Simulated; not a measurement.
# Pt wire along [111], 6 atoms a period: bands by functional and under strain

What gap, if any, does the Pt wire along [111], 6 atoms a period have, and how does it change with the functional and under strain?

Calculated with an electronic-structure code; DFT PBE, plane waves, PAW; relaxation of a wire's period, in the first sound run; inputs show where later runs differ.

**1. Set-up**

The cell holds 6 atoms: 6 Pt. Its edges and angles: a = 9.607 Å, b = 10.041 Å, c = 6.876 Å, α = 90.0°, β = 90.0°, γ = 90.0°. Vacuum lies along a and b. The structure's axis is c.

**2. Relaxing the period**

Band widths follow the bond lengths, so the wire is relaxed first. The atoms and the third cell vector are free; the box across stays fixed as vacuum. Moments are seeded so that a magnetic state can form if it lies lower. A Fermi-Dirac smearing is set since the result may be a metal. The pressure printed is a third of the stress's trace over the whole box, vacuum included; only the stress along the axis is relaxed.

File input.yaml:

```yaml
crystal:
  lattice:
    - [9.607, 0.0, 0.0]
    - [0.0, 10.041, 0.0]
    - [0.0, 0.0, 6.876241706]
  atoms:
    - { symbol: Pt, position: [0.353908608, 0.500024471, 0.0], spin: 0.48 }
    - { symbol: Pt, position: [0.646113659, 0.500024471, 0.0], spin: 0.48 }
    - { symbol: Pt, position: [0.500011134, 0.419318082, 0.333333333], spin: 0.48 }
    - { symbol: Pt, position: [0.646113659, 0.66143725, 0.333333333], spin: 0.48 }
    - { symbol: Pt, position: [0.500011134, 0.58073086, 0.666666667], spin: 0.48 }
    - { symbol: Pt, position: [0.646113659, 0.338611692, 0.666666667], spin: 0.48 }
magnetization:
  spin_polarized: true
kpoints:
  mp_grid: { grid: [1, 1, 12] }
scf:
  occupations: { method: fermi_dirac, width: 0.05 }
hamiltonian:
  xc: pbe
relax:
  cell: { fix: [a, b, alpha, beta, gamma] }
  max_steps: 60
```

On the command line:

```bash
> dft run input.yaml --threads 8 --pin off --max-ram 16384MiB --backend cpu --events-out ev --progress --plain --runs-dir out
```

Numbers of over 12 decimals in the logs are rounded to 6 here.

Log:

```text
Engine: dft, x86_64-unknown-linux-gnu
Pseudopotentials: kind: paw
Pseudopotential: Pt, paw, valence charge 18, recommended cutoff 420 eV (normal), Pt.paw
Functional definition: PBE
  parameter kappa = 0.804
  parameter beta = 0.066725
  exchange = pbe_x(kappa = kappa, mu = beta*pi^2/3)
  correlation = pbe_c(beta = beta)
Crystal: 6 atoms, lattice volume = 663.309 Å³
Basis set: ecut = 420 eV, 12927 PW (Γ), exchange–correlation on 144×144×96 points (8 copies of the dense FFT grid, shifted against one another)
Bands: 67, of which v1, the nominal top of the filled ones, is band 54 counted from 1 (53 counted from 0)
Symmetry: 2 space group operations
Space group: P2 (ITA 3), of the structure as read, at distance tolerance 8.7e-5 Å
Magnetic group: BNS 3.1 (UNI 8), of the structure as read, at distance tolerance 8.7e-5 Å
k-points: 7 of 12
Non-local potential: Pt, projectors of the file, l = 0: 3, l = 1: 2, l = 2: 2, l = 3: 1
PAW form: soft (Blöchl's): semilocal exchange-correlation on the pseudo side does not see the compensation charge
PAW one-centre angular grid: Pt, 590 points (default); XC on 64 Gauss nodes
Initial density: superposition of atomic densities (neutral atoms: chi_scale 0, normalization atom)
Starting moments: Σ|m| = 2.88 μB on 6 of 6 sites
Initial wavefunctions: pseudopotential atomic-orbital guess
Functional: x = pbe(κ = 0.804, μ = 0.219515), c = pbe(β = 0.066725)
SCF iter   1: F=—  HF=-75124.910644 eV  |F-HF|=—  |Δ(HF+E_count)|=         —  Δρ=1.62e-2 (↑1.04e-2 ↓1.62e-2)  dr2=5.34e0  dr2_m=1.01e-1  M=2.547 μB ∫|m|=2.595 μB  β_m=0.30  ethr=3.10e-3  ⟨swp⟩=6.9  Hψ=3740  notcnv=0  defer=4
Mixer restart at iter 1: flushing history
preconditioner: auto → LDOS  [metal: Δε(μ)=0.025 eV  Ē_g=4.741 eV  σ=0.050 eV  W_gap=0.12  n_scr=84 (ndim 8)  ℏωp=11.2 eV  f_vac=0.684  D(μ)=11.51/eV (n_scr^D=62)]
spin=Collinear: LDOS preconditioning applied to the charge; magnetization (m = ρ↑ − ρ↓) channel mixes plain (no charge-response kernel on spin).
SCF iter   2: F=—  HF=-75124.134978 eV  |F-HF|=—  |Δ(HF+E_count)|=   7.76e-1  Δρ=9.80e-3 (↑5.18e-3 ↓9.80e-3)  dr2=1.14e0  dr2_m=6.12e-2  M=2.660 μB ∫|m|=2.717 μB  β_m=0.42  ethr=3.10e-3  ⟨swp⟩=2.3  Hψ=1649  notcnv=0  defer=40
SCF iter   3: F=—  HF=-75124.257382 eV  |F-HF|=—  |Δ(HF+E_count)|=   1.22e-1  Δρ=3.63e-3 (↑2.47e-3 ↓3.63e-3)  dr2=6.70e-2  dr2_m=2.42e-2  M=2.813 μB ∫|m|=2.905 μB  β_m=0.55  ethr=1.05e-3  ⟨swp⟩=2.0  Hψ=1491  notcnv=0  defer=40
SCF iter   4: F=—  HF=-75124.354850 eV  |F-HF|=—  |Δ(HF+E_count)|=         —  Δρ=1.92e-3 (↑1.62e-3 ↓1.92e-3)  dr2=5.68e-3  dr2_m=1.66e-2  M=3.130 μB ∫|m|=3.277 μB  β_m=0.55  ethr=6.20e-5  ⟨swp⟩=2.0  Hψ=1574  notcnv=0  defer=40
SCF iter   5: F=—  HF=-75124.368967 eV  |F-HF|=—  |Δ(HF+E_count)|=   1.41e-2  Δρ=1.10e-3 (↑1.07e-3 ↓1.10e-3)  dr2=8.74e-4  dr2_m=6.58e-3  M=3.207 μB ∫|m|=3.383 μB  β_m=0.78  ethr=5.26e-6  ⟨swp⟩=2.0  Hψ=1569  notcnv=0  defer=40
SCF iter   6: F=—  HF=-75124.376164 eV  |F-HF|=—  |Δ(HF+E_count)|=   7.20e-3  Δρ=3.11e-4 (↑2.63e-4 ↓3.11e-4)  dr2=3.90e-4  dr2_m=3.79e-4  M=3.331 μB ∫|m|=3.553 μB  β_m=0.89  ethr=8.09e-7  ⟨swp⟩=3.0  Hψ=2143  notcnv=0  defer=40
SCF iter   7: F=—  HF=-75124.376694 eV  |F-HF|=—  |Δ(HF+E_count)|=   5.31e-4  Δρ=8.46e-5 (↑6.07e-5 ↓8.46e-5)  dr2=6.55e-5  dr2_m=1.56e-5  M=3.358 μB ∫|m|=3.594 μB  β_m=0.90  ethr=3.61e-7  ⟨swp⟩=2.0  Hψ=1615  notcnv=0  defer=40
SCF iter   8: F=—  HF=-75124.376709 eV  |F-HF|=—  |Δ(HF+E_count)|=   1.49e-5  Δρ=3.79e-5 (↑2.42e-5 ↓3.79e-5)  dr2=2.07e-5  dr2_m=2.71e-6  M=3.362 μB ∫|m|=3.599 μB  β_m=0.85  ethr=6.07e-8  ⟨swp⟩=2.0  Hψ=1601  notcnv=0  defer=40
SCF iter   9: F=—  HF=-75124.376707 eV  |F-HF|=—  |Δ(HF+E_count)|=   1.96e-6  Δρ=1.05e-5 (↑9.78e-6 ↓1.05e-5)  dr2=1.70e-6  dr2_m=3.65e-7  M=3.362 μB ∫|m|=3.600 μB  β_m=0.83  ethr=1.92e-8  ⟨swp⟩=2.0  Hψ=1363  notcnv=0  defer=40
SCF iter  10: F=—  HF=-75124.376707 eV  |F-HF|=—  |Δ(HF+E_count)|=   1.86e-7  Δρ=6.23e-6 (↑5.09e-6 ↓6.23e-6)  dr2=4.50e-7  dr2_m=1.43e-7  M=3.361 μB ∫|m|=3.599 μB  β_m=0.83  ethr=1.58e-9  ⟨swp⟩=2.6  Hψ=1714  notcnv=0  defer=40
SCF iter  11: F=—  HF=-75124.376707 eV  |F-HF|=—  |Δ(HF+E_count)|=   8.13e-8  Δρ=4.91e-6 (↑1.91e-6 ↓4.91e-6)  dr2=1.15e-7  dr2_m=5.15e-8  M=3.361 μB ∫|m|=3.599 μB  β_m=0.81  ethr=4.17e-10  ⟨swp⟩=2.0  Hψ=1367  notcnv=0  defer=40
SCF iter  12: F=—  HF=-75124.376708 eV  |F-HF|=—  |Δ(HF+E_count)|=   5.34e-8  Δρ=2.25e-6 (↑1.04e-6 ↓2.25e-6)  dr2=3.06e-8  dr2_m=1.16e-8  M=3.361 μB ∫|m|=3.599 μB  β_m=0.80  ethr=1.07e-10  ⟨swp⟩=2.0  Hψ=1443  notcnv=0  defer=40
SCF iter  13: F=-75124.376708 eV  HF=-75124.376708 eV  |F-HF|=6.27e-9  |Δ(HF+E_count)|=   1.64e-8  Δρ=6.66e-7 (↑6.16e-7 ↓6.66e-7)  dr2=9.53e-9  dr2_m=1.02e-9  M=3.360 μB ∫|m|=3.599 μB  ethr=2.84e-11  ⟨swp⟩=2.0  Hψ=2966  notcnv=0
SCF 1 converged in 13 iterations: F = -75124.376708 eV  dr2 = 9.53e-9
  greatest PAW one-centre occupation: 1.000 electrons in one spin orbital (limit 2), on the Pt atom at site 4 (counted from 0), in its partial waves of l = 0
relax step   1: F+E_penalty+E_count = -75124.37670752 eV  Δ(F+E_penalty+E_count) = +0.000e0 eV  max|allowed force component| = 2.475e0 eV/Å  Δτ_max = 0.0000 Å  P = -3.274 GPa  Ω = 663.309 Å³  fix = [a, b, alpha, beta, gamma]  reactions: a -2.476, b -2.486 GPa; alpha +0.000 GPa/rad  (13 SCF iters, dr2 threshold 1.00e-7 eV, accepted)
Crystal: 6 atoms, lattice volume = 644.479 Å³
Basis set: ecut = 420 eV, 12591 PW (Γ), exchange–correlation on 144×144×96 points (8 copies of the dense FFT grid, shifted against one another)
Initial density: handed on by an earlier stage of this run
Starting moments: Σ|m| = 2.88 μB on 6 of 6 sites; this step starts from the density that it was given
Initial wavefunctions: those handed on with the density
iter 1 solved again at ethr=5.31e-4 eV; its pass at ethr=3.10e-3 eV (dr2=5.73e-1 eV) is discarded
SCF iter   1: F=—  HF=-75126.132760 eV  |F-HF|=—  |Δ(HF+E_count)|=         —  Δρ=1.14e-2 (↑9.42e-3 ↓1.14e-2)  dr2=5.78e-1  dr2_m=3.06e-1  M=1.718 μB ∫|m|=1.956 μB  β_m=0.30  ethr=5.31e-4  ⟨swp⟩=2.3  Hψ=4533  notcnv=0
preconditioner: auto → LDOS  [metal: Δε(μ)=0.013 eV  Ē_g=5.320 eV  σ=0.050 eV  W_gap=0.06  n_scr=84 (ndim 8)  ℏωp=11.3 eV  f_vac=0.713  D(μ)=12.85/eV (n_scr^D=70)]
spin=Collinear: LDOS preconditioning applied to the charge; magnetization (m = ρ↑ − ρ↓) channel mixes plain (no charge-response kernel on spin).
SCF iter   2: F=—  HF=-75126.079260 eV  |F-HF|=—  |Δ(HF+E_count)|=   5.35e-2  Δρ=7.85e-3 (↑6.23e-3 ↓7.85e-3)  dr2=2.24e-1  dr2_m=1.48e-1  M=1.754 μB ∫|m|=1.977 μB  β_m=0.56  ethr=5.31e-4  ⟨swp⟩=2.1  Hψ=1093  notcnv=0
[...]
relax step   4: F+E_penalty+E_count = -75126.47037370 eV  Δ(F+E_penalty+E_count) = -2.297e-2 eV  max|allowed force component| = 4.416e-2 eV/Å  Δτ_max = 0.0316 Å  P = +0.118 GPa  Ω = 607.995 Å³  energy of the carried Pulay correction = +3.357e-3 eV  fix = [a, b, alpha, beta, gamma]  reactions: a +0.041, b +0.027 GPa; alpha -0.002 GPa/rad  (8 SCF iters, dr2 threshold 6.00e-7 eV, accepted)
[...]
relax step   5: F+E_penalty+E_count = -75126.47303292 eV  Δ(F+E_penalty+E_count) = -2.659e-3 eV  max|allowed force component| = 2.741e-2 eV/Å  Δτ_max = 0.0031 Å  P = -0.010 GPa  Ω = 611.410 Å³  energy of the carried Pulay correction = +3.141e-3 eV  fix = [a, b, alpha, beta, gamma]  reactions: a -0.001, b -0.014 GPa; alpha -0.003 GPa/rad  (8 SCF iters, dr2 threshold 2.06e-7 eV, accepted)
[...]
relax step   6: F+E_penalty+E_count = -75126.47311549 eV  Δ(F+E_penalty+E_count) = -8.257e-5 eV  max|allowed force component| = 5.581e-3 eV/Å  Δτ_max = 0.0031 Å  P = +0.009 GPa  Ω = 611.418 Å³  energy of the carried Pulay correction = +3.141e-3 eV  fix = [a, b, alpha, beta, gamma]  reactions: a +0.019, b +0.007 GPa; alpha -0.003 GPa/rad  (7 SCF iters, dr2 threshold 4.69e-8 eV, accepted)
Basis set: ecut = 420 eV, 11985 PW (Γ), exchange–correlation on 144×144×90 points (8 copies of the dense FFT grid, shifted against one another)
Initial wavefunctions: pseudopotential atomic-orbital guess (no wavefunctions were taken with the density)
iter 1 solved again at ethr=1.31e-6 eV; its pass at ethr=3.10e-3 eV (dr2=1.41e-3 eV) is discarded
SCF iter   1: F=—  HF=-75126.467784 eV  |F-HF|=—  |Δ(HF+E_count)|=         —  Δρ=7.28e-5 (↑7.28e-5 ↓7.17e-5)  dr2=3.52e-5  dr2_m=1.24e-6  M=2.749 μB ∫|m|=2.879 μB  β_m=0.65  ethr=1.31e-6  ⟨swp⟩=3.4  Hψ=6349  notcnv=0
preconditioner: auto → LDOS  [metal: Δε(μ)=0.009 eV  Ē_g=5.379 eV  σ=0.050 eV  W_gap=0.05  n_scr=34 (ndim 8)  ℏωp=11.6 eV  f_vac=0.700  D(μ)=12.74/eV (n_scr^D=68)]
spin=Collinear: LDOS preconditioning applied to the charge; magnetization (m = ρ↑ − ρ↓) channel mixes plain (no charge-response kernel on spin).
SCF iter   2: F=—  HF=-75126.468009 eV  |F-HF|=—  |Δ(HF+E_count)|=   2.26e-4  Δρ=2.44e-5 (↑2.44e-5 ↓2.17e-5)  dr2=2.41e-6  dr2_m=7.87e-8  M=2.750 μB ∫|m|=2.880 μB  β_m=0.52  ethr=3.26e-8  ⟨swp⟩=2.7  Hψ=1796  notcnv=0
SCF iter   3: F=—  HF=-75126.468013 eV  |F-HF|=—  |Δ(HF+E_count)|=   3.83e-6  Δρ=9.90e-6 (↑9.90e-6 ↓9.12e-6)  dr2=6.82e-7  dr2_m=3.26e-8  M=2.751 μB ∫|m|=2.880 μB  β_m=0.59  ethr=2.23e-9  ⟨swp⟩=2.0  Hψ=1366  notcnv=0
SCF iter   4: F=—  HF=-75126.468014 eV  |F-HF|=—  |Δ(HF+E_count)|=   9.16e-7  Δρ=4.45e-6 (↑4.45e-6 ↓3.65e-6)  dr2=1.37e-7  dr2_m=4.96e-8  M=2.751 μB ∫|m|=2.881 μB  β_m=0.77  ethr=6.32e-10  ⟨swp⟩=2.1  Hψ=1256  notcnv=0
SCF iter   5: F=—  HF=-75126.468014 eV  |F-HF|=—  |Δ(HF+E_count)|=   1.13e-7  Δρ=2.60e-6 (↑2.60e-6 ↓2.30e-6)  dr2=6.04e-8  dr2_m=2.45e-8  M=2.752 μB ∫|m|=2.882 μB  β_m=0.89  ethr=1.27e-10  ⟨swp⟩=2.0  Hψ=1369  notcnv=0
SCF iter   6: F=—  HF=-75126.468014 eV  |F-HF|=—  |Δ(HF+E_count)|=   3.59e-8  Δρ=1.19e-6 (↑1.19e-6 ↓1.17e-6)  dr2=1.29e-8  dr2_m=5.66e-9  M=2.753 μB ∫|m|=2.882 μB  β_m=0.94  ethr=5.60e-11  ⟨swp⟩=2.0  Hψ=1474  notcnv=0
SCF iter   7: F=—  HF=-75126.468014 eV  |F-HF|=—  |Δ(HF+E_count)|=   1.83e-9  Δρ=4.89e-7 (↑3.63e-7 ↓4.89e-7)  dr2=1.54e-9  dr2_m=7.05e-10  M=2.753 μB ∫|m|=2.883 μB  β_m=0.97  ethr=1.20e-11  ⟨swp⟩=2.1  Hψ=1462  notcnv=0
SCF iter   8: F=—  HF=-75126.468014 eV  |F-HF|=—  |Δ(HF+E_count)|=  7.71e-10  Δρ=1.18e-7 (↑1.07e-7 ↓1.18e-7)  dr2=3.62e-10  dr2_m=2.93e-11  M=2.753 μB ∫|m|=2.883 μB  β_m=0.90  ethr=1.43e-12  ⟨swp⟩=2.6  Hψ=1893  notcnv=0
SCF iter   9: F=—  HF=-75126.468014 eV  |F-HF|=—  |Δ(HF+E_count)|=  2.91e-11  Δρ=6.56e-8 (↑6.56e-8 ↓5.61e-8)  dr2=1.46e-10  dr2_m=6.70e-12  M=2.753 μB ∫|m|=2.883 μB  β_m=0.77  ethr=1.00e-12  ⟨swp⟩=2.0  Hψ=1364  notcnv=0
SCF iter  10: F=-75126.468014 eV  HF=-75126.468014 eV  |F-HF|=5.82e-11  |Δ(HF+E_count)|=    0.00e0  Δρ=2.27e-8 (↑2.27e-8 ↓1.76e-8)  dr2=1.66e-11  dr2_m=6.48e-13  M=2.753 μB ∫|m|=2.883 μB  ethr=1.00e-12  ⟨swp⟩=3.0  Hψ=3075  notcnv=0
SCF 7 converged in 10 iterations: F = -75126.468014 eV  dr2 = 1.66e-11
relax step   7: F+E_penalty+E_count = -75126.46801439 eV  Δ(F+E_penalty+E_count) = +5.101e-3 eV  max|allowed force component| = 4.970e-3 eV/Å  Δτ_max = 0.0000 Å  P = +0.013 GPa  Ω = 611.418 Å³  fix = [a, b, alpha, beta, gamma]  reactions: a +0.023, b +0.010 GPa; alpha -0.003 GPa/rad  stress off target by 6.58e-3 GPa on what of the cell is left free  SCF on the basis re-selected at this cell (its energy is not comparable with the rows above)  (10 SCF iters)
basis re-selected at this cell: Δ(F+E_penalty+E_count) = +5.101e-3 eV, ΔP = +0.004 GPa vs the last step (what re-selecting the basis moved, of the pressure what is left beyond the Pulay correction that the steps carried, after the strain that the cell walked since its last selection, with what the two solves' SCF thresholds leave and, on support functions, any second-order correction that the steps lacked; it is no measure of the basis error at this ecutwfc). The dense FFT grid was sized anew with the basis: this SCF ran on 72×72×45 points, the steps before it on 72×72×48, so part of this shift can come from that change (see relax.cell in the input reference). [rest of the remark cut]
SCF converged after 10 iterations
Magnetization: 2.7529 μB (55.3764 up, 52.6236 down)
Absolute magnetization: 2.8834 μB (∫|ρ↑−ρ↓|, with the PAW one-centre terms)
Spin contamination: 0.0553 ħ² per cell (⟨S²⟩ above its minimum at these occupations)
Per-site moments (μB) at R_I (Å): [(0.389986, 1.051293), (0.332385, 1.051293), (0.347960, 1.053329), (0.402329, 1.053329), (0.347960, 1.053329), (0.402329, 1.053329)]
Free energy (F): -75126.468014 eV
Harris-Foulkes:  -75126.468014 eV  (|F-HF|=5.82e-11)
Internal energy: -75126.366088 eV  (E = F + TS)
E sigma→0 (E₀):  -75126.417051 eV
Entropy (-TS):   -0.101926 eV (-16.988 meV/atom)
Fermi energy:    -0.931698 eV
--- Per-component energies (eV) ---
  E_band       = -3272.857173
  E_kinetic    = 3825.482586
  E_local      = -42443.187718  (includes V_loc(G=0)·N_el)
  E_nonlocal   = 1211.122947
  E_hartree    = 18837.360332
  E_xc         = -1558.074181
  E_vxc        = -1798.524249  (∫ρ·V_xc dr)
  E_paw        = -56730.362540  (= ΣΔE_a)
  E_vpaw       = -1742.473086  (= ΣTr[D̂ρ^β])
  E_aug_tail   = 0.001235  (compensation charges beyond the density's cutoff)
  E_ewald      = 1731.291250
  E_smearing   = -0.101926  (= −TS)
  E_closure    = 0.000000  (closes the sum)
  Σ components = -75126.468014   (vs F -75126.468014, Δ=0.00e0)
--- Forces (eV/Å), atoms counted from 1 ---
  atom   1  Pt    -0.00266915    -0.00000000    -0.00000000
  atom   2  Pt    -0.00497223    -0.00000000    -0.00000000
  atom   3  Pt     0.00291548    -0.00029878     0.00097720
  atom   4  Pt     0.00089789     0.00485767     0.00079637
  atom   5  Pt     0.00291548     0.00029878    -0.00097720
  atom   6  Pt     0.00089789    -0.00485767    -0.00079637
  max |Σ_I F_I| component: 1.46e-5 eV/Å
--- Stress (GPa, compression-positive) ---
        0.022645      -0.000000       0.000000
       -0.000000       0.010370       0.003351
        0.000000       0.003351       0.006579
  P = ⅓ Tr σ = 0.0132 GPa (0.132 kbar)
--- Relaxed structure (6 steps of the walk, 6 accepted, 1 SCFs on fresh bases) ---
  F+E_penalty+E_count = -75126.46801439 eV   max|allowed force component| = 4.970e-3 eV/Å   (the final SCF, on the basis selected at the relaxed cell)
  cell:  # Å, volume = 611.4177 Å³
    - [9.607, 0, 0]
    - [0, 10.041, 0]
    - [0, 0, 6.338306]
  atoms:
    - { symbol: Pt, position: [0.370413, 0.500024471, 0] }
    - { symbol: Pt, position: [0.635697, 0.500024471, 0] }
    - { symbol: Pt, position: [0.505217, 0.427635, 0.333513] }
    - { symbol: Pt, position: [0.637863, 0.648013, 0.333004] }
    - { symbol: Pt, position: [0.505217, 0.572414, 0.666487] }
    - { symbol: Pt, position: [0.637863, 0.352036, 0.666996] }
```

Wall time 31 s (8 threads of AMD EPYC 9R45, shared host); peak memory 2 GiB.

Relaxation path:

```tsv
step	energy less that of the first step (eV)	largest force component (eV/Å)	pressure (GPa)	volume (Å³)
1	0.0000	2.4745	-3.27	663.31
2	-1.7298	1.3021	0.11	644.48
3	-2.0707	0.5213	-0.38	612.14
4	-2.0937	0.0442	0.12	608.00
5	-2.0963	0.0274	-0.01	611.41
6	-2.0964	0.0056	0.01	611.42
7*	-2.0913	0.0050	0.01	611.42
```

Relaxation steps marked * repeat the geometry before them on a plane-wave basis chosen anew for their cell, so energy and pressure can jump there.

The run keeps the 2 symmetry operations that it works with, so distortions that break them were not tested.

```tsv
cell as run	before	after	change
c (Å)	6.876	6.338	-7.8 %
```

The atoms that moved most (Å, along periodic axes as changes of fractional coordinates times the final cell, across vacuum about the mean position):

```tsv
atom	dx	dy	dz	length
Pt1	0.159	0.000	0.000	0.159
Pt6	-0.079	0.135	0.002	0.156
Pt4	-0.079	-0.135	-0.002	0.156
Pt2	-0.100	0.000	0.000	0.100
Pt5	0.050	-0.084	-0.001	0.097
Pt3	0.050	0.084	0.001	0.097
```

This step gave:

```
energy at zero smearing    : -75126.4171 eV
total moment               : 2.753 μB
absolute moment            : 2.883 μB
cell length along the wire : 6.338 Å
```

Site moment by atom:

```tsv
atom	site moment (μB)
Pt1	0.390
Pt2	0.332
Pt3	0.348
Pt4	0.402
Pt5	0.348
Pt6	0.402
```

The cell's length comes to 6.338 Å with an absolute moment of 2.88 μB a cell.

(Continued in part 2 of 4.)

[Logs are printed without paths, hosts, clocks, repeated set-up lines and the standing remarks that a program may print on its own settings, such as how far it seeks lower states.]

[Hosts, paths, dates, database ids (printed as entryN), source tags and the programs' standing remarks are cut or masked in the printed files.]
